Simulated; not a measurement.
# Simulated STM of Pd(111)-(√3×√3)R30°-F, hcp site, part 4 of 4

Aim: Tersoff-Hamann images and vacuum spectra of Pd(111)-(√3×√3)R30°-F, hcp site.

Plane-wave DFT, LDA, built-in PAW (the session's first sound run).

So far, work function, upper face (eV): step 2 (relaxing the slab, LDA) 6.77; step 3 (band densities for the images, LDA) 6.78; step 4 (another functional: hamiltonian.xc = "pbe") 6.40; step 5 (another functional: hamiltonian.xc = "rpbe") 6.24.

## Step 7: Varying the input: scf.mixing.preconditioner = "ldos"

Level of this step: plane-wave DFT, LDA, built-in PAW; Tersoff-Hamann images.

Another changed input: it repeats the earlier run that gave the images with scf.mixing.preconditioner to ldos; its output block differs too.

Input file input.yaml:

```yaml
crystal:
  lattice:
    - [4.7642575497, 0.0, 0.0]
    - [2.3821287749, 4.1259680682, 0.0]
    - [0.0, 0.0, 24.9514516457]
  atoms:
    - { symbol: Pd, position: [-1.7e-09, 0.0, 0.3406615423] }
    - { symbol: Pd, position: [0.333333335, 0.3333333317, 0.3406615423] }
    - { symbol: Pd, position: [0.6666666667, 0.6666666683, 0.3406615423] }
    - { symbol: Pd, position: [0.0, 0.6666666667, 0.4306720386] }
    - { symbol: Pd, position: [0.3333333333, 0.0, 0.4306720386] }
    - { symbol: Pd, position: [0.6666666667, 0.3333333333, 0.4306720386] }
    - { symbol: Pd, position: [0.0, 0.3333333333, 0.5178894725] }
    - { symbol: Pd, position: [0.3333333333, 0.6666666667, 0.5178894725] }
    - { symbol: Pd, position: [0.6666666667, 0.0, 0.5168366379] }
    - { symbol: Pd, position: [0.0015582716, 0.0, 0.6051299469] }
    - { symbol: Pd, position: [0.3317750617, 0.334891605, 0.6051299469] }
    - { symbol: Pd, position: [0.6666666667, 0.665108395, 0.6051299469] }
    - { symbol: F, position: [0.6666666667, 1.0, 0.6664897199] }
kpoints:
  mp_grid: { grid: [18, 18, 1] }
hamiltonian:
  xc: lda
scf:
  occupations: { method: fermi_dirac, width: 0.05 }
  convergence: { dr2_threshold: 1.0e-09 }
  n_extra_bands: 26
  mixing: { preconditioner: ldos }
efield:
  axis: 3
  dipole_correction: true
  ramp_position: 0.97
  ramp_width: 0.06
output:
  band_densities: [{ e_range: [-1.0, 0] }, { e_range: [0, 1.0] }]
  write_potential: true
  write_density: true
  volumetric_format: npy
basis:
  ecutwfc: "600 eV"
```

Command:

```console
> dft run input.yaml --threads 4 --pin off --max-ram 12288MiB --backend cpu --events-out ev --progress --plain --runs-dir out
```

Numbers of over 12 decimals in the logs are rounded to 6 here.

The program printed:

```text
[...]
Crystal: 13 atoms, lattice volume = 490.475 Å³
Basis set: ecut = 600 eV, 16467 PW (Γ)
Bands: 138, of which v1, the nominal top of the filled ones, is band 112 counted from 1 (111 counted from 0)
Symmetry: 6 space group operations
[...]
k-points: 37 of 324 (time reversal used)
[...]
SCF iter   1: F=—  HF=-82923.458988 eV  |F-HF|=—  |Δ(HF+E_count)|=         —  Δρ=1.34e-2  dr2=4.25e0  ethr=1.77e-3  p=-0.136 e·Å  D=-5.02e-2 V/Å  ΔV_dip=1.25 eV  dr2_dipole=8.95e-1  V_vac-E_F(+/−)=6.32/5.07 eV  ⟨swp⟩=7.6  Hψ=24003  notcnv=0  defer=379
[...]
SCF iter  17: F=-82923.275095 eV  HF=-82923.275095 eV  |F-HF|=5.68e-10  |Δ(HF+E_count)|=  1.60e-10  Δρ=1.33e-7  dr2=1.81e-10  ethr=1.00e-12  p=-0.122 e·Å  D=-4.50e-2 V/Å  ΔV_dip=1.12 eV  dr2_dipole=3.99e-12  V_vac-E_F(+/−)=6.78/5.66 eV  ⟨swp⟩=18.6  Hψ=24030  notcnv=0
SCF 1 converged in 17 iterations: F = -82923.275095 eV  dr2 = 1.81e-10
[...]
SCF converged after 17 iterations
Free energy (F): -82923.275095 eV
[...]
Internal energy: -82923.013105 eV  (E = F + TS)
E sigma→0 (E₀):  -82923.144100 eV
Entropy (-TS):   -0.261990 eV (-20.153 meV/atom)
Fermi energy:    3.232739 eV
Dipole field:    D = -0.045001 V/Å  (p = -0.121978 e·Å, saw-weighted, corrected)
Work function:   Φ+ = 6.7841 eV   Φ− = 5.6612 eV
[...]
--- Band table (eV; the first three rows and the last of 37) ---
  k-point 0: bands = [... 108 lower, 2.9681, 2.9681, 3.0125, 3.0443, 3.0443, 3.1608, 3.1608, 4.0724, ... 22 higher]
  k-point 1: bands = [... 108 lower, 2.9747, 2.9970, 3.0371, 3.0652, 3.0980, 3.1294, 3.1651, 4.2015, ... 22 higher]
  k-point 2: bands = [... 108 lower, 2.9953, 3.0248, 3.0940, 3.1344, 3.1491, 3.2093, 3.2297, 4.4873, ... 22 higher]
  k-point 36: bands = [... 108 lower, 2.8152, 2.8622, 2.8725, 2.8725, 3.1861, 3.1861, 3.2425, 3.3214, ... 22 higher]
--- Band densities, each state counted as filled ---
  window                                       electrons  max residual (eV)  cut levels
  e_range: [-1, 0]                             27.141975             2.5e-6           0
  e_range: [0, 1]                               8.018519             4.7e-4           0
```

It took 3.6 min on 4 threads of Arm Neoverse V2, shared host; peak memory 5.3 GiB; 14 min of CPU time.

Numbers from this step:

| Quantity | Value |
| --- | --- |
| energy at zero smearing | -82923.1441 eV |
| work function, upper face | 6.784 eV |
| work function, lower face | 5.661 eV |
| dipole along the normal | -0.1220 e·Å |
| decay constant at -1 V | 1.498 Å⁻¹ |
| decay constant at +1 V | 1.364 Å⁻¹ |
| step between the vacuum levels | 1.123 eV |

Tip height over the top atom over a1 and a2. Constant current at the density 2.842e-06 e/Å^3, sample bias -1 V.

Values in Å, 12 rows by 16 columns, each cell a mean:
```
2.99 2.89 2.80 2.76 2.78 2.86 2.97 3.07 3.17 3.24 3.28 3.30 3.29 3.25 3.19 3.11
3.02 2.92 2.82 2.75 2.74 2.78 2.86 2.96 3.08 3.15 3.21 3.24 3.25 3.23 3.19 3.12
3.01 2.92 2.83 2.75 2.71 2.71 2.76 2.84 2.95 3.03 3.10 3.15 3.18 3.17 3.14 3.09
2.96 2.89 2.82 2.75 2.70 2.68 2.69 2.73 2.81 2.88 2.95 3.00 3.04 3.06 3.05 3.02
2.88 2.84 2.79 2.75 2.72 2.70 2.70 2.71 2.74 2.78 2.82 2.86 2.90 2.92 2.93 2.91
2.79 2.78 2.77 2.76 2.75 2.76 2.76 2.76 2.76 2.76 2.76 2.77 2.79 2.80 2.81 2.80
2.71 2.73 2.75 2.78 2.82 2.85 2.87 2.88 2.87 2.85 2.82 2.79 2.76 2.73 2.72 2.71
2.68 2.70 2.74 2.80 2.87 2.93 2.97 3.00 3.01 2.99 2.96 2.91 2.84 2.77 2.72 2.69
2.69 2.70 2.74 2.81 2.91 2.99 3.05 3.10 3.13 3.12 3.10 3.05 2.97 2.88 2.80 2.73
2.75 2.72 2.74 2.81 2.92 3.01 3.10 3.17 3.21 3.23 3.22 3.19 3.12 3.04 2.94 2.84
2.84 2.77 2.75 2.79 2.89 3.00 3.10 3.18 3.24 3.28 3.28 3.27 3.21 3.14 3.06 2.95
2.92 2.83 2.77 2.77 2.85 2.95 3.06 3.15 3.24 3.28 3.31 3.30 3.27 3.22 3.14 3.05
```
Columns: a1 from 0 to 0.95; rows upwards: a2 from 0 to 0.95.

Tip height over the top atom over a1 and a2. Constant current at the density 3.711e-06 e/Å^3, sample bias +1 V.

Ten even steps from '_' (2.79 Å) to '@' (3.25 Å):
```
==--::......::--++**##%%@@@@@@@@@@%%##**
++--::..__....::==++**##%%@@@@@@@@%%##**
++--::..____....--==++**##%%%%@@%%%%##**
++==::..______..::--==++**####%%%%####**
++--::..________..::--==++****######**++
==--::..__________....::--==++++****++++
----::..____________....::--============
--::....______________....::::----------
::........______________........::::::::
........................................
______........::::::::::........________
______....::::------------::....________
______....::--============----::..______
______....::--==++++****++++==--::..____
______..::--==++****######**++++--::..__
______..::--==++**####%%%%####**++==::..
..____....--==++**##%%%%@@%%%%##**++--::
::..__....::==++**##%%@@@@@@@@%%##**++--
--::......::--++**##%%@@@@@@@@@@%%##**==
==::........--==++##%%@@@@@@@@@@%%%%**++
```
Columns: a1 from 0 to 0.95; rows upwards: a2 from 0 to 0.95.

```csv
quantity,this run,earlier run,difference
"work function, upper face (eV)",6.784,6.784,-4.4e-12
"work function, lower face (eV)",5.661,5.661,1.1e-12
dipole along the normal (e·Å),-0.1220,-0.1220,5.8e-13
decay constant at -1 V (Å⁻¹),1.498,1.498,1.3e-10
"corrugation at -1 V, setpoint from 3 Å (Å)",0.6363,0.6363,2.2e-11
decay constant at +1 V (Å⁻¹),1.364,1.363,5.5e-4
"corrugation at +1 V, setpoint from 3 Å (Å)",0.4541,0.4543,-1.9e-4
```

Nothing in the table moves by 0.01 in its unit (for the dipole 0.5 % and 5e-5 e·Å).

## Step 8: Outcome

```yaml
work_function: 6.78 eV
filled_states_sample_bias_minus_0p3_v_setpoint_the_mean_density_at_3_a: corrugation 0.87 Å, highest over F
filled_states_sample_bias_minus_0p3_v_setpoint_the_mean_density_at_4p5_a: corrugation 0.51 Å, highest over F
filled_states_sample_bias_minus_1_v_setpoint_the_mean_density_at_3_a: corrugation 0.64 Å, highest over F
filled_states_sample_bias_minus_1_v_setpoint_the_mean_density_at_4p5_a: corrugation 0.38 Å, highest over F
filled_states_sample_bias_minus_2_v_setpoint_the_mean_density_at_3_a: corrugation 0.55 Å, highest over F
filled_states_sample_bias_minus_2_v_setpoint_the_mean_density_at_4p5_a: corrugation 0.35 Å, highest over F
empty_states_sample_bias_plus_0p3_v_setpoint_the_mean_density_at_3_a: corrugation 0.50 Å, highest over F
empty_states_sample_bias_plus_0p3_v_setpoint_the_mean_density_at_4p5_a: corrugation 0.25 Å, highest over F
empty_states_sample_bias_plus_1_v_setpoint_the_mean_density_at_3_a: corrugation 0.45 Å, highest over F
empty_states_sample_bias_plus_1_v_setpoint_the_mean_density_at_4p5_a: corrugation 0.25 Å, highest over F
empty_states_sample_bias_plus_2_v_setpoint_the_mean_density_at_3_a: corrugation 0.31 Å, highest over F
empty_states_sample_bias_plus_2_v_setpoint_the_mean_density_at_4p5_a: corrugation 0.16 Å, highest over F
```

**Reading.** The bright spots lie over F in the filled states and over F in the empty states, with corrugations from 0.16 to 0.87 Å. Between 3 and 5 Å the density falls as exp(−2κz) with κ from 1.28 to 1.53 Å⁻¹, so the current drops by a factor of 13 to 21 per ångström. The Tersoff-Hamann model takes an s-wave tip and leaves out forces between tip and sample. The in-plane cell was held at the value typed in, not relaxed. Spin-orbit coupling is left out, which matters for the bands of elements this heavy.

[Logs are printed without paths, hosts, clocks, repeated set-up lines and the standing remarks that a program may print on its own settings, such as how far it seeks lower states.]

[Hosts, paths, dates, database ids (printed as entryN), source tags and the programs' standing remarks are cut or masked in the printed files.]
